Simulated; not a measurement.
# Dielectric response of BaF2 (110) films

Aim: the electronic and static ε of fluorite BaF2 (110) from films of several thicknesses in a field.

Main program and level: unnamed code; plane-wave DFT, LDA, built-in PAW.

### 1. Set-up

The cell holds 12 atoms: 4 Ba and 8 F. Cell: a = 4.384 Å, b = 6.200 Å, c = 24.576 Å, α = 90.0°, β = 90.0°, γ = 90.0°. It derives from BaF2 (fluorite BaF2). Vacuum lies along c.

### 2. Relaxing the slab, 12 atoms, units 4

The structure is relaxed first, because levels and dipoles at a surface follow the positions of the outer atoms.

input.yaml reads:

```yaml
crystal:
  lattice:
    - [4.38406204, 0.0, 0.0]
    - [0.0, 6.2, 0.0]
    - [0.0, 0.0, 24.576093065]
  atoms:
    - { symbol: Ba, position: [0.5, 0.5, 0.3662095507] }
    - { symbol: F, position: [0.0, 0.75, 0.3662095507] }
    - { symbol: F, position: [0.0, 0.25, 0.3662095507] }
    - { symbol: Ba, position: [0.0, 0.0, 0.4554031836] }
    - { symbol: F, position: [0.5, 0.25, 0.4554031836] }
    - { symbol: F, position: [0.5, 0.75, 0.4554031836] }
    - { symbol: Ba, position: [0.5, 0.5, 0.5445968164] }
    - { symbol: F, position: [0.0, 0.75, 0.5445968164] }
    - { symbol: F, position: [0.0, 0.25, 0.5445968164] }
    - { symbol: Ba, position: [0.0, 0.0, 0.6337904493] }
    - { symbol: F, position: [0.5, 0.25, 0.6337904493] }
    - { symbol: F, position: [0.5, 0.75, 0.6337904493] }
kpoints:
  mp_grid: { grid: [6, 4, 1] }
hamiltonian:
  xc: lda
scf:
  occupations: { method: fixed }
  convergence: { dr2_threshold: 1.0e-09 }
efield:
  axis: 3
  dipole_correction: true
  ramp_position: 0.97
  ramp_width: 0.06
relax:
  f_tol: 0.003
  max_steps: 100
output:
  eigenvalues: true
  write_potential: true
  write_density: true
  volumetric_format: npy
```

Command:

```sh
> dft run input.yaml --threads 4 --pin off --max-ram 12288MiB --backend cpu --events-out ev --progress --plain --runs-dir out
```

Numbers of over 12 decimals in the logs are rounded to 6 here.

The log of the run:

```text
Engine: dft, aarch64-unknown-linux-gnu
Pseudopotentials: kind: paw
Pseudopotential: Ba, paw, valence charge 10, recommended cutoff 420 eV (normal), Ba.paw
Pseudopotential: F, paw, valence charge 7, recommended cutoff 420 eV (normal), F.paw
Functional definition: SPW92
  exchange = slater_x
  correlation = pw_c
Crystal: 12 atoms, lattice volume = 668.007 Å³
Basis set: ecut = 420 eV, 13069 PW (Γ)
Bands: 60, of which v1, the nominal top of the filled ones, is band 48 counted from 1 (47 counted from 0)
Symmetry: 4 space group operations
k-points: 12 of 24
Non-local potential: Ba, projectors of the file, l = 0: 3, l = 1: 2, l = 2: 2, l = 3: 2
Non-local potential: F, projectors of the file, l = 0: 2, l = 1: 2, l = 2: 1
PAW form: soft (Blöchl's): semilocal exchange-correlation on the pseudo side does not see the compensation charge
PAW frozen core: Ba, regenerated for the run's functional, and the local potential with it (the file was generated under x = pbe(κ = 0.804, μ = 0.219515), c = pbe(β = 0.066725))
PAW frozen core: F, regenerated for the run's functional, and the local potential with it (the file was generated under x = pbe(κ = 0.804, μ = 0.219515), c = pbe(β = 0.066725))
PAW one-centre angular grid: Ba, 194 points (default); XC on 64 Gauss nodes
PAW one-centre angular grid: F, 110 points (default); XC on 64 Gauss nodes
Initial density: superposition of atomic densities (neutral atoms: chi_scale 0, normalization atom), corrected by the library's trained network
Initial wavefunctions: pseudopotential atomic-orbital guess
Functional: x = slater, c = lda
SCF iter   1: F=—  HF=-29490.914755 eV  |F-HF|=—  |Δ(HF+E_count)|=         —  Δρ=8.95e-3  dr2=4.03e-1  ethr=1.77e-3  p=0.000 e·Å  D=3.79e-16 V/Å  ΔV_dip=-0.00 eV  dr2_dipole=6.74e-11  V_vac-E_F(+/−)=6.13/6.13 eV  ⟨swp⟩=5.8  Hψ=2922  notcnv=0  defer=106
efield: sawtooth ramp at fractional position 0.9700 (set: `efield.ramp_position`, or a place that a band, a saddle search or an elastic batch's reference lends), width 0.0600; the density the first Hamiltonian is built on has a dipole p = 0.000 e·Å; the dipole correction subtracts the counter field D = 3.79e-16 V/Å, which shifts the + side's vacuum level by -0.00 eV against the − side's; the planar-averaged density in the ramp window peaks in size at 5.5e-6 e/Å³
preconditioner: auto → Resta (q_TF=auto, 1.975 Å⁻¹)  ε∞=2.0  [insulator: Δε(μ)=5.079 eV  Ē_g=13.547 eV  n_scr=90 (ndim 8)  ℏωp=13.5 eV  f_vac=0.631  ε∞_Penn≈2.0  vacuum switching on, ρ_ref=1.3e-2 e/Å³]
SCF iter   2: F=—  HF=-29490.828306 eV  |F-HF|=—  |Δ(HF+E_count)|=   8.64e-2  Δρ=4.50e-3  dr2=6.38e-2  ethr=4.20e-4  p=0.000 e·Å  D=1.08e-7 V/Å  ΔV_dip=-0.00 eV  dr2_dipole=2.02e-10  V_vac-E_F(+/−)=6.50/6.50 eV  ⟨swp⟩=2.2  Hψ=1384  notcnv=0  defer=120
density mixer auto → msr1: gapped (density of states about μ 0.00 of a free-electron gas's, 90 screened modes)
SCF iter   3: F=—  HF=-29490.810427 eV  |F-HF|=—  |Δ(HF+E_count)|=   1.79e-2  Δρ=8.70e-4  dr2=2.95e-3  ethr=6.65e-5  p=-0.000 e·Å  D=-9.78e-7 V/Å  ΔV_dip=0.00 eV  dr2_dipole=6.37e-12  V_vac-E_F(+/−)=6.35/6.35 eV  ⟨swp⟩=2.0  Hψ=1212  notcnv=0  defer=120
SCF iter   4: F=—  HF=-29490.810410 eV  |F-HF|=—  |Δ(HF+E_count)|=   1.72e-5  Δρ=1.92e-4  dr2=1.43e-4  ethr=3.07e-6  p=0.000 e·Å  D=1.24e-7 V/Å  ΔV_dip=-0.00 eV  dr2_dipole=4.16e-12  V_vac-E_F(+/−)=6.34/6.34 eV  ⟨swp⟩=3.8  Hψ=907  notcnv=0  defer=120
SCF iter   5: F=—  HF=-29490.810392 eV  |F-HF|=—  |Δ(HF+E_count)|=   1.75e-5  Δρ=7.30e-5  dr2=2.17e-5  ethr=1.49e-7  p=0.000 e·Å  D=3.48e-7 V/Å  ΔV_dip=-0.00 eV  dr2_dipole=3.27e-13  V_vac-E_F(+/−)=6.33/6.33 eV  ⟨swp⟩=2.3  Hψ=1216  notcnv=0  defer=120
SCF iter   6: F=—  HF=-29490.810392 eV  |F-HF|=—  |Δ(HF+E_count)|=   5.08e-7  Δρ=1.46e-5  dr2=9.73e-7  ethr=2.26e-8  p=0.000 e·Å  D=3.40e-7 V/Å  ΔV_dip=-0.00 eV  dr2_dipole=2.07e-13  V_vac-E_F(+/−)=6.33/6.33 eV  ⟨swp⟩=2.2  Hψ=1172  notcnv=0  defer=118
SCF iter   7: F=—  HF=-29490.810290 eV  |F-HF|=—  |Δ(HF+E_count)|=   1.01e-4  Δρ=2.47e-6  dr2=3.26e-8  ethr=1.01e-9  p=-0.000 e·Å  D=-1.03e-7 V/Å  ΔV_dip=0.00 eV  dr2_dipole=2.29e-13  V_vac-E_F(+/−)=6.33/6.33 eV  ⟨swp⟩=2.4  Hψ=1270  notcnv=0  defer=113
iter 8 did not close the SCF: its close was put off until two iterations running show no level that it waits for move by more than its bar (scf_convergence_deferred on its scf_iter line)
SCF iter   8: F=-29490.810290 eV  HF=-29490.810290 eV  |F-HF|=6.58e-10  |Δ(HF+E_count)|=   3.32e-8  Δρ=3.31e-7  dr2=8.12e-10  ethr=1.04e-12  p=0.000 e·Å  D=2.93e-8 V/Å  ΔV_dip=-0.00 eV  dr2_dipole=3.18e-14  V_vac-E_F(+/−)=6.33/6.33 eV  ⟨swp⟩=24.9  Hψ=7156  notcnv=0
iter 9 did not close the SCF: its close was put off until two iterations running show no level that it waits for move by more than its bar (scf_convergence_deferred on its scf_iter line)
SCF iter   9: F=-29490.810290 eV  HF=-29490.810290 eV  |F-HF|=4.00e-11  |Δ(HF+E_count)|=  6.66e-10  Δρ=8.52e-8  dr2=3.49e-11  ethr=1.00e-12  p=-0.000 e·Å  D=-3.50e-8 V/Å  ΔV_dip=0.00 eV  dr2_dipole=5.36e-14  V_vac-E_F(+/−)=6.33/6.33 eV  ⟨swp⟩=5.0  Hψ=3685  notcnv=0
SCF iter  10: F=-29490.810290 eV  HF=-29490.810290 eV  |F-HF|=4.00e-11  |Δ(HF+E_count)|=  3.64e-12  Δρ=1.02e-7  dr2=4.37e-11  ethr=1.00e-12  p=0.000 e·Å  D=3.32e-8 V/Å  ΔV_dip=-0.00 eV  dr2_dipole=7.85e-14  V_vac-E_F(+/−)=6.33/6.33 eV  ⟨swp⟩=5.0  Hψ=3419  notcnv=0
SCF 1 converged in 10 iterations: F = -29490.810290 eV  dr2 = 4.37e-11
  greatest PAW one-centre occupation: 0.955 electrons in one spin orbital (limit 2), on the Ba atom at site 3 (counted from 0), in its partial waves of l = 0
relax step   1: F+E_penalty+E_count = -29490.81029037 eV  Δ(F+E_penalty+E_count) = +0.000e0 eV  max|allowed force component| = 1.118e0 eV/Å  Δτ_max = 0.0000 Å  (10 SCF iters, accepted)
Initial density: handed on by an earlier stage of this run
Initial wavefunctions: those handed on with the density
iter 1 solved again at ethr=4.55e-4 eV; its pass at ethr=3.10e-3 eV (dr2=4.37e-1 eV) is discarded
SCF iter   1: F=—  HF=-29491.454288 eV  |F-HF|=—  |Δ(HF+E_count)|=         —  Δρ=4.91e-3  dr2=4.39e-1  ethr=4.55e-4  p=0.000 e·Å  D=3.32e-8 V/Å  ΔV_dip=-0.00 eV  dr2_dipole=2.07e-10  V_vac-E_F(+/−)=6.52/6.52 eV  ⟨swp⟩=1.0  Hψ=3007  notcnv=0  defer=100
[...]
SCF iter   9: F=—  HF=-29491.481110 eV  |F-HF|=—  |Δ(HF+E_count)|=   4.22e-9  Δρ=9.04e-7  dr2=4.82e-9  ethr=6.22e-11  p=0.000 e·Å  D=4.05e-7 V/Å  ΔV_dip=-0.00 eV  dr2_dipole=3.26e-15  V_vac-E_F(+/−)=6.80/6.80 eV  ⟨swp⟩=2.0  Hψ=1085  notcnv=0  defer=120  κ⁻¹=8.4e-9(r=8)
SCF iter  10: F=-29491.481110 eV  HF=-29491.481110 eV  |F-HF|=8.37e-11  |Δ(HF+E_count)|=   2.01e-9  Δρ=2.56e-7  dr2=2.66e-10  ethr=1.04e-12  p=0.000 e·Å  D=4.24e-7 V/Å  ΔV_dip=-0.00 eV  dr2_dipole=2.14e-16  V_vac-E_F(+/−)=6.80/6.80 eV  ⟨swp⟩=22.1  Hψ=6223  notcnv=0
SCF 3 converged in 10 iterations: F = -29491.481110 eV  dr2 = 2.66e-10
  greatest PAW one-centre occupation: 0.956 electrons in one spin orbital (limit 2), on the Ba atom at site 6 (counted from 0), in its partial waves of l = 0
relax step   3: F+E_penalty+E_count = -29491.48110966 eV  Δ(F+E_penalty+E_count) = -1.971e-1 eV  max|allowed force component| = 1.021e-1 eV/Å  Δτ_max = 0.1946 Å  (10 SCF iters, accepted)
[...]
relax step   4: F+E_penalty+E_count = -29491.48357737 eV  Δ(F+E_penalty+E_count) = -2.468e-3 eV  max|allowed force component| = 2.457e-2 eV/Å  Δτ_max = 0.0110 Å  (8 SCF iters, accepted)
[...]
relax step   5: F+E_penalty+E_count = -29491.48367204 eV  Δ(F+E_penalty+E_count) = -9.468e-5 eV  max|allowed force component| = 5.851e-3 eV/Å  Δτ_max = 0.0029 Å  (6 SCF iters, accepted)
SCF iter   1: F=—  HF=-29491.483791 eV  |F-HF|=—  |Δ(HF+E_count)|=         —  Δρ=1.96e-5  dr2=4.99e-6  ethr=2.61e-8  p=-0.000 e·Å  D=-1.99e-7 V/Å  ΔV_dip=0.00 eV  dr2_dipole=3.55e-15  V_vac-E_F(+/−)=6.81/6.81 eV  ⟨swp⟩=2.0  Hψ=1468  notcnv=0  defer=110
efield: sawtooth ramp at fractional position 0.9700 (set: `efield.ramp_position`, or a place that a band, a saddle search or an elastic batch's reference lends), width 0.0600; the density the first Hamiltonian is built on has a dipole p = -0.000 e·Å; the dipole correction subtracts the counter field D = -1.99e-7 V/Å, which shifts the + side's vacuum level by +0.00 eV against the − side's; the planar-averaged density in the ramp window peaks in size at 4.0e-7 e/Å³
preconditioner: auto → Resta (q_TF=auto, 1.975 Å⁻¹)  ε∞=1.8  [insulator: Δε(μ)=5.825 eV  Ē_g=15.404 eV  n_scr=90 (ndim 8)  ℏωp=14.1 eV  f_vac=0.650  ε∞_Penn≈1.8  vacuum switching on, ρ_ref=1.7e-2 e/Å³]
SCF iter   2: F=—  HF=-29491.483680 eV  |F-HF|=—  |Δ(HF+E_count)|=   1.11e-4  Δρ=8.15e-6  dr2=7.21e-7  ethr=5.20e-9  p=-0.000 e·Å  D=-1.85e-7 V/Å  ΔV_dip=0.00 eV  dr2_dipole=7.32e-15  V_vac-E_F(+/−)=6.81/6.81 eV  ⟨swp⟩=2.5  Hψ=1196  notcnv=0  defer=60  κ⁻¹=1.0e0(r=1)
density mixer auto → broyden: gapped, where msr1 would fit the directions that read negative (density of states about μ 0.00 of a free-electron gas's, 90 screened modes)
SCF iter   3: F=—  HF=-29491.483680 eV  |F-HF|=—  |Δ(HF+E_count)|=   2.62e-7  Δρ=2.40e-6  dr2=2.58e-8  ethr=7.51e-10  p=-0.000 e·Å  D=-1.55e-7 V/Å  ΔV_dip=0.00 eV  dr2_dipole=1.21e-14  V_vac-E_F(+/−)=6.81/6.81 eV  ⟨swp⟩=2.2  Hψ=1031  notcnv=0  defer=60  κ⁻¹=1.9e-2(r=2)
SCF iter   4: F=—  HF=-29491.483680 eV  |F-HF|=—  |Δ(HF+E_count)|=   1.24e-9  Δρ=7.40e-7  dr2=2.30e-9  ethr=2.69e-11  p=-0.000 e·Å  D=-1.87e-7 V/Å  ΔV_dip=0.00 eV  dr2_dipole=1.76e-15  V_vac-E_F(+/−)=6.81/6.81 eV  ⟨swp⟩=2.7  Hψ=1237  notcnv=0  defer=60  κ⁻¹=3.2e-3(r=3)
SCF iter   5: F=-29491.483680 eV  HF=-29491.483680 eV  |F-HF|=7.28e-11  |Δ(HF+E_count)|=  2.29e-10  Δρ=2.89e-7  dr2=4.08e-10  ethr=1.04e-12  p=-0.000 e·Å  D=-1.80e-7 V/Å  ΔV_dip=0.00 eV  dr2_dipole=5.28e-17  V_vac-E_F(+/−)=6.81/6.81 eV  ⟨swp⟩=11.1  Hψ=4544  notcnv=0
SCF 6 converged in 5 iterations: F = -29491.483680 eV  dr2 = 4.08e-10
relax step   6: F+E_penalty+E_count = -29491.48367970 eV  Δ(F+E_penalty+E_count) = -7.660e-6 eV  max|allowed force component| = 8.084e-4 eV/Å  Δτ_max = 0.0007 Å  (5 SCF iters, accepted)
WARN: The output density's exchange-correlation potential varies sharply where the density is thin. Do not read a vacuum level from v_tot or v_xc, or from such a field of the output density. On a cell that repeats whose density bears no net charge and no dipole along the vacuum's axis use v_es (v_loc + v_h of the components); under efield.dipole_correction with no amplitude use v_es + v_field, which holds any externa [...]
SCF converged after 5 iterations
Stability not checked: this state was not tested for a lower state beside it, because the mixer in use, unlike msr1, does not test its closes by its own steps (another_mixer; see scf.mixing.algorithm and scf.lower_state_search)
Free energy (F): -29491.483680 eV
Harris-Foulkes:  -29491.483680 eV  (|F-HF|=7.28e-11)
Internal energy: -29491.483680 eV  (E = F + TS)
E sigma→0 (E₀):  -29491.483680 eV
Fermi energy:    -3.325801 eV
Dipole field:    D = -0.000000 V/Å  (p = -0.000001 e·Å, saw-weighted, corrected)
Work function:   Φ+ = 6.8103 eV   Φ− = 6.8103 eV
Levels:          The Fermi level and band energies are counted from a zero that moves with the ramp; work functions are not
--- Per-component energies (eV) ---
  E_band       = -1045.041245
  E_kinetic    = 2323.593543
  E_local      = -63796.964580  (includes V_loc(G=0)·N_el)
  E_nonlocal   = 845.734450
  E_hartree    = 30815.924906
  E_xc         = -1298.082725
  E_vxc        = -1359.587332  (∫ρ·V_xc dr)
  E_paw        = -21729.947652  (= ΣΔE_a)
  E_vpaw       = -689.682727  (= ΣTr[D̂ρ^β])
  E_aug_tail   = 0.016111  (compensation charges beyond the density's cutoff)
  E_efield     = 0.000000  (sawtooth field / dipole correction)
  E_vefield    = -0.000000  (∫n·V_field dr)
  E_ewald      = 23346.206191
  E_core_change = 2.036076  (= ΣΔE_core)
  E_smearing   = -0.000000  (= −TS)
  E_closure    = -0.000000  (closes the sum)
  Σ components = -29491.483680   (vs F -29491.483680, Δ=0.00e0)
--- Forces (eV/Å), atoms counted from 1 ---
  atom   1  Ba     0.00000000     0.00000000     0.00080861
  atom   2  F      0.00000000     0.00056838    -0.00000383
  atom   3  F      0.00000000    -0.00056838    -0.00000383
  atom   4  Ba     0.00000000    -0.00000000    -0.00057490
  atom   5  F      0.00000000    -0.00047601    -0.00025896
  atom   6  F      0.00000000     0.00047601    -0.00025896
  atom   7  Ba     0.00000000     0.00000000     0.00057509
  atom   8  F      0.00000000    -0.00047531     0.00025917
  atom   9  F      0.00000000     0.00047531     0.00025917
  atom  10  Ba     0.00000000    -0.00000000    -0.00080779
  atom  11  F      0.00000000     0.00056935     0.00000468
  atom  12  F      0.00000000    -0.00056935     0.00000468
  max |Σ_I F_I| component: 3.14e-6 eV/Å
--- Band table (eV; the first three rows and the last of 12) ---
  k-point 0: bands = [... 44 lower, -3.4333, -3.4245, -3.3735, -3.3258, 2.4997, 2.7218, 3.5239, 3.6620, ... 8 higher]
  k-point 1: bands = [... 44 lower, -3.4014, -3.3968, -3.3961, -3.3617, 2.8041, 2.9477, 3.8009, 3.8275, ... 8 higher]
  k-point 2: bands = [... 44 lower, -3.3757, -3.3757, -3.3731, -3.3731, 3.3477, 3.3478, 3.7699, 3.7699, ... 8 higher]
  k-point 11: bands = [... 44 lower, -3.6359, -3.6359, -3.4463, -3.4463, 3.8973, 3.8973, 4.4757, 4.4757, ... 8 higher]
--- Relaxed structure (6 steps of the walk, 6 accepted, 0 SCFs on fresh bases) ---
  F+E_penalty+E_count = -29491.48367970 eV   max|allowed force component| = 8.084e-4 eV/Å
  atoms:
    - { symbol: Ba, position: [0.5, 0.500000, 0.379756] }
    - { symbol: F, position: [0, 0.724461, 0.375993] }
    - { symbol: F, position: [0, 0.275539, 0.375993] }
    - { symbol: Ba, position: [0, 0, 0.453230] }
    - { symbol: F, position: [0.5, 0.245922, 0.458744] }
    - { symbol: F, position: [0.5, 0.754078, 0.458744] }
    - { symbol: Ba, position: [0.5, 0.500000, 0.546770] }
    - { symbol: F, position: [0, 0.745922, 0.541256] }
    - { symbol: F, position: [0, 0.254078, 0.541256] }
    - { symbol: Ba, position: [0, -2.519203078502035e-18, 0.620244] }
    - { symbol: F, position: [0.5, 0.224462, 0.624007] }
    - { symbol: F, position: [0.5, 0.775538, 0.624007] }
```

It took 82 s on 4 threads of Arm Neoverse V1, shared host; peak memory 1.3 GiB.

Relaxation path:

```tsv
step	energy less that of the first step (eV)	largest force component (eV/Å)
1	0.0000	1.1178
2	-0.4737	0.4260
3	-0.6708	0.1021
4	-0.6733	0.0246
5	-0.6734	0.0059
6	-0.6734	0.0008
```

The run keeps the 4 symmetry operations that it works with, so distortions that break them were not tested.

The atoms that moved most (Å):

```tsv
atom	dx	dy	dz	length
Ba10	0.000	0.000	-0.333	0.333
Ba1	0.000	0.000	0.333	0.333
F3	0.000	0.158	0.240	0.288
F2	0.000	-0.158	0.240	0.288
F12	0.000	0.158	-0.240	0.288
F11	0.000	-0.158	-0.240	0.288
F5	0.000	-0.025	0.082	0.086
F6	0.000	0.025	0.082	0.086
```

The relaxed structure:

```cif
data_structure
_symmetry_space_group_name_H-M 'P 1'
_symmetry_Int_Tables_number 1
_cell_length_a 4.3841
_cell_length_b 6.2000
_cell_length_c 24.5761
_cell_angle_alpha 90.000
_cell_angle_beta 90.000
_cell_angle_gamma 90.000
_cell_volume 668.01
loop_
_atom_site_label
_atom_site_type_symbol
_atom_site_fract_x
_atom_site_fract_y
_atom_site_fract_z
_atom_site_occupancy
Ba1 Ba 0.50000 0.50000 0.37976 1
F2 F 0.00000 0.72446 0.37599 1
F3 F 0.00000 0.27554 0.37599 1
Ba4 Ba 0.00000 0.00000 0.45323 1
F5 F 0.50000 0.24592 0.45874 1
F6 F 0.50000 0.75408 0.45874 1
Ba7 Ba 0.50000 0.50000 0.54677 1
F8 F 0.00000 0.74592 0.54126 1
F9 F 0.00000 0.25408 0.54126 1
Ba10 Ba 0.00000 0.00000 0.62024 1
F11 F 0.50000 0.22446 0.62401 1
F12 F 0.50000 0.77554 0.62401 1
```

This step gave:

| Property | Result |
| --- | --- |
| gap on the k-mesh | 5.826 eV |
| dipole along the normal | -6.45e-7 e·Å |
| ionisation energy, upper face | 6.810 eV |
| electron affinity, upper face | 0.9848 eV |

Running mean over 2.192 Å of the planar mean; the ramp of the sawtooth is left out. Electron's electrostatic potential energy less the highest filled level against z:

z (Å), electron's electrostatic potential energy less the highest filled level (eV) and a bar from the least value:
```
        4       6.81 ##############################
        5       6.81 ##############################
        6       6.81 ##############################
        7       6.73 ##############################
        8       4.82 ######################
        9       1.23 #######
       10      -0.48 
       11       0.19 ###
       12       0.81 #####
       13       0.81 #####
       14      -0.44 
       15       0.20 ###
       16       2.35 ############
       17       6.21 ############################
       18       6.79 ##############################
       19       6.81 ##############################
       20       6.81 ##############################
       21       6.81 ##############################
```

The relaxation took 6 steps and lowered the energy by 0.67 eV; the largest force on the free atoms ends at 8.1e-4 eV/Å.

The gap is 5.83 eV, with the valence edge 6.81 eV and the conduction edge 0.98 eV under the upper vacuum level.

(Continued in part 2 of 4.)

[Logs are printed without paths, hosts, clocks, repeated set-up lines and the standing remarks that a program may print on its own settings, such as how far it seeks lower states.]

[Hosts, paths, dates, database ids (printed as entryN), source tags and the programs' standing remarks are cut or masked in the printed files.]

[Maps of the electrostatic potential energy from the program leave out the sawtooth potential of an applied field or a dipole correction, so their vacuum need not be flat; planar profiles and work functions include it.]
